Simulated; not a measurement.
# The stack of 2H-MoS2 under 2H-MoSSe, shifted by a third of the diagonal between two gates, part 2 of 3

Aim: screening and gap of the neutral stack of 2H-MoS2 under 2H-MoSSe, shifted by a third of the diagonal between oppositely charged gates.

Plane-wave DFT, PBE-D3(BJ), built-in PAW.

So far. Step 2 (Relaxing the slab): The lattice constant a goes from 3.215 to 3.184 Å.

## Step 3: Gated layer, displacement field 0

The slab is cut off from its images along the normal. Two sheets of opposite charge stand for the gates, so the stack stays neutral in a displacement field; barriers ahead of the sheets keep electrons from leaking to them. The uncharged case sets the zero.

The cell differs from the one that the last finished run ended in (c 43.211 → 49.024 Å).

input.yaml

```yaml
crystal:
  lattice:
    - [3.1843751194, 0.0, 0.0]
    - [-1.5921875597, 2.7577497486, 0.0]
    - [0.0, 0.0, 49.0235577841]
  atoms:
    - { symbol: S, position: [0.3333333333, 0.6666666667, 0.4049073731] }
    - { symbol: Mo, position: [0.0, 0.0, 0.4366741762] }
    - { symbol: S, position: [0.3333333333, 0.6666666667, 0.4683734234] }
    - { symbol: Se, position: [0.6666666667, 0.3333333333, 0.5285247431] }
    - { symbol: Mo, position: [0.3333333333, 0.6666666667, 0.5635978637] }
    - { symbol: S, position: [0.6666666667, 0.3333333333, 0.5950926269] }
  periodic: [true, true, false]
  symmetry: { detect: true }
kpoints:
  mp_grid: { grid: [30, 30, 1] }
  band_path:
    path: [[0, 0, 0], [0.5, 0, 0], [0.33333333, 0.33333333, 0], [0, 0, 0]]
    npoints: 16
hamiltonian:
  xc: pbe
  dispersion: d3bj
scf:
  occupations: { method: fermi_dirac, width: 0.05 }
  convergence: { dr2_threshold: 1.0e-10 }
output:
  forces: true
  eigenvalues: true
  dos: { projected: true, e_range: [-3, 3], de: 0.01 }
  write_potential: true
  write_density: true
  volumetric_format: npy
  elf: true
external_charges:
  - { charge: 0, barrier: 10, axis: 3, height: 33.674, sigma: 0.25 }
  - { charge: 0, barrier: 10, axis: 3, height: 15.35, sigma: 0.25 }
```

On the command line:

```
$ dft run input.yaml --threads 4 --pin off --max-ram 6144MiB --backend cpu --events-out ev --progress --plain --runs-dir out
```

Numbers of over 12 decimals in the logs are rounded to 6 here.

Log:

```text
[...]
Crystal: 6 atoms, lattice volume = 430.511 Å³
Basis set: ecut = 420 eV, 8491 PW (Γ), exchange–correlation on 48×48×720 points (8 copies of the dense FFT grid, shifted against one another)
Bands: 38, of which v1, the nominal top of the filled ones, is band 31 counted from 1 (30 counted from 0)
Symmetry: 6 space group operations
[...]
k-points: 91 of 900 (time reversal used)
[...]
SCF iter   1: F=—  HF=-18094.509093 eV  |F-HF|=—  |Δ(HF+E_count)|=         —  Δρ=2.85e-3  dr2=3.30e-2  ethr=1.77e-3  ⟨swp⟩=17.7  Hψ=27567  notcnv=0
[...]
SCF iter  15: F=-18094.523751 eV  HF=-18094.523751 eV  |F-HF|=1.20e-10  |Δ(HF+E_count)|=  3.97e-10  Δρ=5.01e-8  dr2=2.16e-11  ethr=1.00e-12  ⟨swp⟩=9.1  Hψ=21694  notcnv=0
SCF 1 converged in 15 iterations: F = -18094.523751 eV  dr2 = 2.16e-11
[...]
NSCF: frozen V_eff on 49 k-points
WARN: The output density's exchange-correlation potential varies sharply where the density is thin. Do not read a vacuum level from v_tot or v_xc, or from such a field of the output density. On a cell that repeats whose density bears no net charge and no dipole along the vacuum's axis use v_es (v_loc + v_h of the components); under efield.dipole_correction with no amplitude use v_es + v_field, which holds any externa [...]
SCF converged after 15 iterations
Free energy (F): -18094.523751 eV
[...]
Internal energy: -18094.523749 eV  (E = F + TS)
E sigma→0 (E₀):  -18094.523750 eV
Entropy (-TS):   -0.000002 eV (-0.000 meV/atom)
Fermi energy:    -5.078544 eV
[...]
--- Forces (eV/Å), atoms and charges each counted from 1 ---
  atom   1  S      0.00000000     0.00000000     0.00060941
  atom   2  Mo    -0.00000000     0.00000000     0.00097129
  atom   3  S     -0.00000000     0.00000000     0.00120968
  atom   4  Se     0.00000000     0.00000000    -0.00064844
  atom   5  Mo     0.00000000     0.00000000    -0.00087541
  atom   6  S      0.00000000     0.00000000    -0.00127466
  external charge   1     0.00000000     0.00000000     0.00022823
  external charge   2     0.00000000     0.00000000    -0.00022082
  max |Σ_I F_I| component, the external charges' with the atoms': 7.13e-7 eV/Å
--- Band table (eV; the first three rows and the last of 91) ---
  k-point 0: bands = [... 27 lower, -6.7555, -6.7555, -6.1241, -5.5697, -3.5012, -3.5012, -3.2360, -3.2360, ... 3 higher]
  k-point 1: bands = [... 27 lower, -6.7807, -6.7413, -6.1161, -5.5885, -3.5240, -3.4712, -3.2779, -3.2557, ... 3 higher]
  k-point 2: bands = [... 27 lower, -6.8511, -6.7130, -6.1020, -5.6472, -3.5801, -3.3896, -3.3887, -3.3092, ... 3 higher]
  k-point 90: bands = [... 27 lower, -8.2514, -7.9562, -6.2542, -5.6816, -4.5997, -3.8912, -3.2384, -2.9745, ... 3 higher]
```

Wall time 93 s (4 threads of Arm Neoverse V1, shared host); peak memory 1.5 GiB; 6.1 min of CPU time.

Reading the cycles: dr2 is the Hartree energy of the density residual (eV), the measure of convergence; HF is the Harris–Foulkes estimate of the energy, which meets the free energy F at convergence.

Numbers from this step:

```yaml
gap_along_the_path: 0.9700 eV
smallest_direct_gap_along_the_path: 1.082 eV
gap_the_smaller_of_path_and_mesh: 0.9700 eV
potential_beyond_the_upper_barrier_and_gate_less_the_barrier_from_the_fermi_level: 5.361 eV
```

Running mean over a fixed 2.6 Å (it still follows the layers) of the planar mean; beyond a gate it holds the 10 eV model barrier. The electron's electrostatic potential energy less the Fermi level by z:

z (Å), electron's electrostatic potential energy less the Fermi level (eV) and a bar from the least value:
```
        4       14.8 #############################
        5       14.8 #############################
        6       14.8 #############################
        7       14.8 #############################
        8       14.8 #############################
        9       14.8 #############################
       10       14.8 #############################
       11       14.8 #############################
       12       14.8 #############################
       13       14.8 #############################
       14       14.5 #############################
       15       11.1 #########################
       16        7.3 #####################
       17        4.8 ##################
       18        3.7 #################
       19       -1.1 ############
       20       -7.3 #####
       21      -12.0 
       22      -12.0 
       23       -5.9 #######
       24       -1.4 ############
       25       -1.0 ############
       26       -5.2 #######
       27      -10.6 ##
       28      -11.4 #
       29       -7.0 #####
       30       -0.7 ############
       31        4.2 ##################
       32        5.3 ###################
       33        7.8 ######################
       34       11.6 ##########################
       35       15.0 ##############################
       36       15.4 ##############################
       37       15.4 ##############################
       38       15.4 ##############################
       39       15.4 ##############################
       40       15.4 ##############################
       41       15.4 ##############################
       42       15.4 ##############################
       43       15.4 ##############################
       44       15.4 ##############################
       45       15.4 ##############################
```

The density of states has structure finer than the step of the table below, so its rows give means over 0.2 eV, whole bins alone (the curve runs from -3 to 2.11 eV). Peaks (eV: height): -2.31: 10.4, -2.07: 10.2, 1.42: 14.7, 1.69: 10.2, 1.92: 12.7, 1.98: 10.3, 2.10: 11.8.

Density of states against energy, zero at the Fermi level of the run, which the smearing sets inside the gap; means over each step:

energy (eV), density of states (states/eV a cell) and a bar:
```
     -2.8        5.5 ###################
     -2.6        5.4 ##################
     -2.4        5.2 ##################
     -2.2        4.2 ##############
     -2.0        6.1 #####################
     -1.8        5.4 ##################
     -1.6        4.3 ##############
     -1.4        2.8 #########
     -1.2        4.4 ###############
     -1.0        3.5 ############
     -0.8        1.7 ######
     -0.6        0.7 ##
     -0.4        0.0 
     -0.2        0.0 
      0.0        0.0 
      0.2        0.0 
      0.4        0.0 
      0.6        0.4 #
      0.8        2.9 ##########
      1.0        5.6 ###################
      1.2        4.2 ##############
      1.4        8.5 #############################
      1.6        6.4 #####################
      1.8        6.5 ######################
      2.0        8.9 ##############################
```

Projected DOS per atom over height of the atomic layer and energy from the Fermi level. Layers: S Mo S Se Mo S from below.

Values in states/eV, 22 rows by 6 columns, each cell a mean:
```
0.57 1.56 0.61 0.86 3.38 0.94
0.63 1.68 0.65 0.65 2.50 0.51
0.93 3.02 0.82 0.51 1.91 0.36
0.76 2.16 0.54 0.27 0.97 0.14
0.70 3.38 0.69 0.24 0.48 0.09
0.42 1.67 0.45 0.17 0.40 0.07
0.03 0.34 0.03 0.00 0.01 0.00
0.00 0.00 0.00 0.00 0.00 0.00
0.00 0.00 0.00 0.00 0.00 0.00
0.00 0.00 0.00 0.00 0.00 0.00
0.00 0.00 0.00 0.00 0.00 0.00
0.00 0.05 0.05 0.07 0.30 0.05
0.00 0.04 0.04 0.24 1.15 0.26
0.04 0.22 0.12 0.54 1.73 0.85
0.07 0.54 0.16 0.66 1.66 0.88
0.25 1.10 0.28 0.43 0.58 0.36
0.61 1.78 0.43 0.89 0.82 0.50
0.54 1.93 0.52 1.07 1.13 0.67
0.78 0.36 0.60 1.03 0.96 0.77
1.00 0.28 0.92 1.17 0.75 1.06
1.01 0.46 0.88 0.98 0.62 0.91
1.25 0.85 1.32 0.60 1.17 0.99
```
Columns: height of the atomic layer (Å) from 19.9 to 29.2 (not evenly spaced); rows upwards: energy from the Fermi level (eV) from -2.98 to 2.07.

The electronic bands at the labelled points (eV, zero at the Fermi level of the run, which the smearing sets inside the gap):

```csv
point,band 28,band 29,band 30,band 31,band 32,band 33,band 34,band 35
Γ,-1.68,-1.68,-1.05,-0.49,1.58,1.58,1.84,1.84
halfway,-2.04,-1.91,-1.78,-1.35,0.96,1.18,1.45,1.83
M,-2.18,-1.80,-1.27,-1.21,1.07,1.59,1.69,1.99
halfway,-2.91,-2.62,-1.48,-0.83,0.95,1.53,1.88,2.24
K,-3.17,-2.88,-1.18,-0.60,0.48,1.19,1.84,2.10
halfway,-2.17,-1.95,-1.78,-1.21,0.73,1.07,1.39,1.62
Γ,-1.68,-1.68,-1.05,-0.49,1.58,1.58,1.84,1.84
```

Electrostatic potential energy in the ca plane at fractional y = 0.667, with atoms of S and Mo within 0.2 Å of it. With pseudopotentials it is smooth inside the atoms' cores, unlike the true potential.

Ten even steps from '0' (-49 eV) to '9' (0 eV), each cell a mean:
```
99999999998875568899999987668888888778999999
99999999999875468899999987668888887778999999
99999999887877678878999998778766688889999999
99999998522578887323799999887410158999999999
99999996211168884121489999986100027999999999
99999996122168884121389999986100017999999999
99999998411478886212699999987400058999999999
99999999877877778777899998888765678889999999
```
Columns run along c (16.0 Å, from fractional 0.34 to 0.66 of the cell; values clipped at the 3rd and 97th percentile), rows up along a (3.2 Å). Atoms in or near the plane, at fractional coordinates: S at (0.40, 0.33), S at (0.47, 0.33), Mo at (0.56, 0.33).

Valence density in the ca plane at fractional y = 0.667, with atoms of S and Mo within 0.2 Å of it. It is the smooth field of the valence electrons, not physical close to the nuclei.

Ten steps, logarithmic in the rise over the least value, from '0' (0.0 e/Å³) to '9' (6.5 e/Å³), each cell a mean:
```
00000001223345543332111234444333344443210000
00000001223345543322111234544333344443210000
00000012344444444444311123444445444433100000
00000024566543345665431112334678754322100000
00000135655653345546542111234799974221000000
00000135654653345545642111234899974221000000
00000024566543345666531112334688854321100000
00000012344444444444321123444455544432100000
```
Columns run along c (16.0 Å, from fractional 0.34 to 0.66 of the cell), rows up along a (3.2 Å). Atoms in or near the plane, at fractional coordinates: S at (0.40, 0.33), S at (0.47, 0.33), Mo at (0.56, 0.33).

ELF in the ca plane at fractional y = 0.667, with atoms of S and Mo within 0.2 Å of it. It is the smooth field of the valence electrons, not physical close to the nuclei.

Values, 5 rows by 16 columns, each cell a mean:
```
0.00 0.00 0.00 0.00 0.00 0.01 0.10 0.25 0.24 0.23 0.25 0.08 0.49 0.71 0.46 0.32
0.00 0.00 0.00 0.00 0.00 0.11 0.47 0.62 0.29 0.30 0.62 0.33 0.34 0.63 0.37 0.30
0.00 0.00 0.00 0.00 0.04 0.46 0.89 0.58 0.48 0.50 0.59 0.76 0.10 0.29 0.45 0.61
0.00 0.00 0.00 0.00 0.05 0.53 0.91 0.39 0.50 0.51 0.39 0.82 0.07 0.20 0.50 0.62
0.00 0.00 0.00 0.00 0.01 0.23 0.71 0.77 0.37 0.39 0.77 0.52 0.23 0.54 0.35 0.39
```
Columns run along c (16.0 Å, from fractional 0.26 to 0.58 of the cell), rows up along a (3.2 Å). Atoms in or near the plane, at fractional coordinates: S at (0.40, 0.33), S at (0.47, 0.33), Mo at (0.56, 0.33).

The gap, the smaller of path and mesh, is 0.970 eV.

## Step 4: Gated layer, displacement field 0.543 V/nm

input.yaml: that of step 3 with these lines changed.

```diff
@@ -28,3 +28,2 @@
   eigenvalues: true
-  dos: { projected: true, e_range: [-3, 3], de: 0.01 }
   write_potential: true
@@ -32,5 +31,6 @@
   volumetric_format: npy
-  elf: true
 external_charges:
   - { charge: 0, barrier: 10, axis: 3, height: 33.674, sigma: 0.25 }
+  - { charge: -0.002635, axis: 3, height: 35.174, sigma: 0.5 }
   - { charge: 0, barrier: 10, axis: 3, height: 15.35, sigma: 0.25 }
+  - { charge: 0.002635, axis: 3, height: 13.85, sigma: 0.5 }
```

Log:

```text
[...]
Crystal: 6 atoms, lattice volume = 430.511 Å³
Basis set: ecut = 420 eV, 8491 PW (Γ), exchange–correlation on 48×48×720 points (8 copies of the dense FFT grid, shifted against one another)
Bands: 38, of which v1, the nominal top of the filled ones, is band 31 counted from 1 (30 counted from 0)
Symmetry: 6 space group operations
[...]
k-points: 91 of 900 (time reversal used)
[...]
SCF iter   1: F=—  HF=-18097.166651 eV  |F-HF|=—  |Δ(HF+E_count)|=         —  Δρ=4.23e-2  dr2=1.19e1  ethr=3.10e-3  ⟨swp⟩=18.6  Hψ=28103  notcnv=0
[...]
SCF iter  18: F=-18094.521528 eV  HF=-18094.521528 eV  |F-HF|=2.00e-10  |Δ(HF+E_count)|=  9.82e-11  Δρ=6.31e-8  dr2=2.55e-11  ethr=1.00e-12  ⟨swp⟩=23.3  Hψ=30307  notcnv=0
SCF 1 converged in 18 iterations: F = -18094.521528 eV  dr2 = 2.55e-11
[...]
SCF converged after 18 iterations
Free energy (F): -18094.521528 eV
[...]
Internal energy: -18094.521526 eV  (E = F + TS)
E sigma→0 (E₀):  -18094.521527 eV
Entropy (-TS):   -0.000002 eV (-0.000 meV/atom)
Fermi energy:    -5.083512 eV
[...]
--- Forces (eV/Å), atoms and charges each counted from 1 ---
  atom   1  S     -0.00000000     0.00000000     0.00250554
  atom   2  Mo     0.00000000     0.00000000    -0.00380546
  atom   3  S      0.00000000     0.00000000     0.00479706
  atom   4  Se     0.00000000     0.00000000     0.00158541
  atom   5  Mo     0.00000000     0.00000000    -0.00582427
  atom   6  S      0.00000000     0.00000000     0.00076067
  external charge   1     0.00000000     0.00000000     0.00021379
  external charge   2     0.00000000     0.00000000    -0.00007154
  external charge   3     0.00000000     0.00000000    -0.00023570
  external charge   4     0.00000000     0.00000000     0.00007153
  max |Σ_I F_I| component, the external charges' with the atoms': 2.98e-6 eV/Å
--- Band table (eV; the first three rows and the last of 91) ---
  k-point 0: bands = [... 27 lower, -6.7356, -6.7356, -6.1216, -5.5625, -3.5214, -3.5214, -3.2571, -3.2571, ... 3 higher]
  k-point 1: bands = [... 27 lower, -6.7607, -6.7253, -6.1126, -5.5811, -3.5443, -3.4912, -3.2990, -3.2769, ... 3 higher]
  k-point 2: bands = [... 27 lower, -6.8312, -6.7051, -6.0971, -5.6386, -3.6008, -3.4104, -3.4077, -3.3313, ... 3 higher]
  k-point 90: bands = [... 27 lower, -8.2606, -7.9348, -6.2744, -5.6617, -4.6202, -3.8712, -3.2552, -2.9539, ... 3 higher]
```

The job ended after 98 s (4 threads; peak memory 1.5 GiB; 6.5 min of CPU time).

Numbers from this step:

```yaml
gap_along_the_path: 0.9424 eV
smallest_direct_gap_along_the_path: 1.042 eV
gap_the_smaller_of_path_and_mesh: 0.9424 eV
potential_beyond_the_upper_barrier_and_gate_less_the_barrier_from_the_fermi_level: 5.659 eV
```

The electronic bands at the labelled points (eV, zero at the Fermi level of the run, which the smearing sets inside the gap):

```
  point  band 28  band 29  band 30  band 31  band 32  band 33  band 34  band 35
      Γ    -1.65    -1.65    -1.04    -0.48     1.56     1.56     1.83     1.83
halfway    -2.04    -1.88    -1.79    -1.32     0.96     1.16     1.45     1.85
      M    -2.20    -1.81    -1.25    -1.19     1.05     1.58     1.72     2.02
halfway    -2.88    -2.60    -1.50    -0.80     0.93     1.55     1.87     2.24
      K    -3.18    -2.85    -1.19    -0.58     0.46     1.21     1.83     2.13
halfway    -2.18    -1.96    -1.77    -1.18     0.72     1.07     1.38     1.62
      Γ    -1.65    -1.65    -1.04    -0.48     1.56     1.56     1.83     1.83
```

The gap, the smaller of path and mesh, is 0.942 eV.

## Step 5: Gated layer, displacement field 1.09 V/nm

input.yaml: that of step 4 with these lines changed.

```diff
@@ -33,4 +33,4 @@
   - { charge: 0, barrier: 10, axis: 3, height: 33.674, sigma: 0.25 }
-  - { charge: -0.002635, axis: 3, height: 35.174, sigma: 0.5 }
+  - { charge: -0.005269, axis: 3, height: 35.174, sigma: 0.5 }
   - { charge: 0, barrier: 10, axis: 3, height: 15.35, sigma: 0.25 }
-  - { charge: 0.002635, axis: 3, height: 13.85, sigma: 0.5 }
+  - { charge: 0.005269, axis: 3, height: 13.85, sigma: 0.5 }
```

Log:

```text
[...]
Crystal: 6 atoms, lattice volume = 430.511 Å³
Basis set: ecut = 420 eV, 8491 PW (Γ), exchange–correlation on 48×48×720 points (8 copies of the dense FFT grid, shifted against one another)
Bands: 38, of which v1, the nominal top of the filled ones, is band 31 counted from 1 (30 counted from 0)
Symmetry: 6 space group operations
[...]
k-points: 91 of 900 (time reversal used)
[...]
--- Band table (eV; the first three rows and the last of 91) ---
  k-point 0: bands = [... 27 lower, -6.7160, -6.7160, -6.1201, -5.5545, -3.5418, -3.5418, -3.2783, -3.2783, ... 3 higher]
  k-point 1: bands = [... 27 lower, -6.7412, -6.7096, -6.1102, -5.5727, -3.5649, -3.5116, -3.3202, -3.2982, ... 3 higher]
  k-point 2: bands = [... 27 lower, -6.8118, -6.6975, -6.0933, -5.6290, -3.6220, -3.4313, -3.4271, -3.3534, ... 3 higher]
  k-point 90: bands = [... 27 lower, -8.2688, -7.9138, -6.2949, -5.6421, -4.6408, -3.8516, -3.2725, -2.9336, ... 3 higher]
[key lines of the parts left out:]
SCF converged after 19 iterations
Free energy (F): -18094.517845 eV
Fermi energy:    -5.088107 eV
```

It took 1.7 min on 4 threads; peak memory 1.5 GiB.

Electronic bands along the path, in eV, zero at the Fermi level of the run, which the smearing sets inside the gap:

| point | band 28 | band 29 | band 30 | band 31 | band 32 | band 33 | band 34 | band 35 |
| --- | --- | --- | --- | --- | --- | --- | --- | --- |
| Γ | -1.63 | -1.63 | -1.03 | -0.47 | 1.55 | 1.55 | 1.81 | 1.81 |
| halfway | -2.04 | -1.86 | -1.79 | -1.29 | 0.95 | 1.15 | 1.45 | 1.88 |
| M | -2.22 | -1.83 | -1.22 | -1.16 | 1.04 | 1.56 | 1.74 | 2.03 |
| halfway | -2.86 | -2.57 | -1.51 | -0.78 | 0.92 | 1.57 | 1.86 | 2.24 |
| K | -3.18 | -2.83 | -1.21 | -0.55 | 0.45 | 1.24 | 1.82 | 2.15 |
| halfway | -2.18 | -1.98 | -1.75 | -1.16 | 0.72 | 1.07 | 1.37 | 1.63 |
| Γ | -1.63 | -1.63 | -1.03 | -0.47 | 1.55 | 1.55 | 1.81 | 1.81 |

The gap, the smaller of path and mesh, is 0.914 eV.

[end of part 2 of 3]

[Logs are printed without paths, hosts, clocks, repeated set-up lines and the standing remarks that a program may print on its own settings, such as how far it seeks lower states.]

[Hosts, paths, dates, database ids (printed as entryN), source tags and the programs' standing remarks are cut or masked in the printed files.]

[Maps of the electrostatic potential energy from the program leave out the sawtooth potential of an applied field or a dipole correction, so their vacuum need not be flat; planar profiles and work functions include it.]

[The density of states shown here was stored with 400 of the rows of the run's finer table, so its peaks can read low, often by over a quarter, or be missed, and its means over a window can be off by a tenth or more.]
